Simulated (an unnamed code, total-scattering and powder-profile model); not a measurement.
# LiZnF3: what the settings do to G(r)

Space group Pm-3m (no. 221), a = 3.9640 Å.

| site | atom | x | y | z |
| --- | --- | --- | --- | --- |
| 1a | Zn | 0 | 0 | 0 |
| 3d | F | 1/2 | 0 | 0 |
| 1b | Li | 1/2 | 1/2 | 1/2 |

The structure is made up (other elements in a known structure type) and was relaxed with DFT (r2SCAN) in that symmetry; it need not be stable.

G(r) = 4πr[ρ(r) − ρ₀] is calculated in real space: each pair gives a Gaussian of variance (Ui + Uj)(1 − δ₂/r² + Qbroad²r²) and weight bi bj/⟨b⟩², damped by exp(−(Qdamp r)²/2) and cut at Qmax. Base settings: X-ray weights (bi = Z), Uiso Zn 0.0093, F 0.0151, Li 0.0154 Å², Qmax 27 Å⁻¹, Qdamp 0.03 Å⁻¹, Qbroad 0.017 Å⁻¹, δ₂ 1 Å², r up to 8.0 Å.

Maxima of clear prominence from the shortest distance on (24 at most), r in Å (G in Å⁻²): 1.98 (4.7), 2.79 (0.3), 3.42 (-1.9), 3.97 (3.0), 4.43 (6.3), 5.64 (5.0), 5.92 (4.8), 7.15 (1.3).

Change: Qmax to 16.

Maxima: 1.98 (4.5), 2.79 (0.3), 3.44 (-1.8), 3.96 (2.9), 4.43 (6.2), 5.67 (4.9), 7.18 (1.2). Against the base, the maximum nearest 1.98 Å goes from 4.7 to 4.5 Å⁻² (shells may merge or split there), the r.m.s. of G beyond 5.6 Å goes from 2.95 to 2.97, the largest change of G is +0.4 Å⁻², at 5.8 Å and the ripple well below the shortest distance goes from 0.00 to 0.08. Qmax sets the resolution: a lower cut widens all peaks alike and adds ripples of period 2π/Qmax.

Change: Qmax to 35.

Maxima: 1.98 (4.7), 2.79 (0.3), 3.42 (-1.9), 3.97 (3.0), 4.43 (6.3), 5.64 (5.0), 5.92 (4.8), 7.15 (1.3). Against the base, the maximum nearest 1.98 Å goes from 4.7 to 4.7 Å⁻² (shells may merge or split there), the r.m.s. of G beyond 5.6 Å goes from 2.95 to 2.95 and the largest change of G is -0.0 Å⁻², at 3.6 Å. Qmax sets the resolution: a lower cut widens all peaks alike and adds ripples of period 2π/Qmax.

Change: Qdamp to 0.12.

Maxima: 1.98 (4.6), 2.79 (0.3), 3.42 (-1.7), 3.97 (2.7), 4.43 (5.5), 5.64 (4.0), 5.92 (3.8), 7.15 (0.9). Against the base, the maximum nearest 1.98 Å goes from 4.7 to 4.6 Å⁻² (shells may merge or split there), the r.m.s. of G beyond 5.6 Å goes from 2.95 to 2.20 and the largest change of G is +1.8 Å⁻², at 7.7 Å. Qdamp scales G by exp(−(Qdamp r)²/2), so it lowers the near peaks least.

Change: δ₂ to 3.

Maxima: 1.98 (9.4), 2.79 (0.9), 3.43 (-1.7), 3.96 (3.5), 4.43 (6.8), 5.63 (5.2), 5.93 (4.9), 7.16 (1.4). Against the base, the maximum nearest 1.98 Å goes from 4.7 to 9.4 Å⁻² (shells may merge or split there), the r.m.s. of G beyond 5.6 Å goes from 2.95 to 2.99, the largest change of G is +4.5 Å⁻², at 2.0 Å and the ripple well below the shortest distance goes from 0.00 to 0.08. δ₂ narrows mostly the nearest peaks, as correlated motion does.

**Question.** One more setting was changed from the base, and the maxima became 1.98 (4.7), 2.80 (2.4), 3.97 (1.9), 4.44 (6.4), 5.93 (5.3), 7.24 (2.7). Which, and how?

Against the base, the maximum nearest 1.98 Å goes from 4.7 to 4.7 Å⁻² (shells may merge or split there), the r.m.s. of G beyond 5.6 Å goes from 2.95 to 3.59 and the largest change of G is -4.0 Å⁻², at 6.6 Å. The change: the radiation to neutrons. Distances stay, weights change with bi bj. Li scatters neutrons with a negative length, so pairs with the other elements lower G in the neutron run, where the deepest near point is -5.0 Å⁻² at 3.44 Å.

Measured cost of a run of the study that this comes from (unnamed code, cell relaxation, r2SCAN, LiZnF3, 5 atoms, k-mesh 7×7×7, cutoff 500 eV): 11 s on 4 threads of AMD EPYC 7R13 (Zen 3), shared host.

[A formula made up here can match a known compound.]
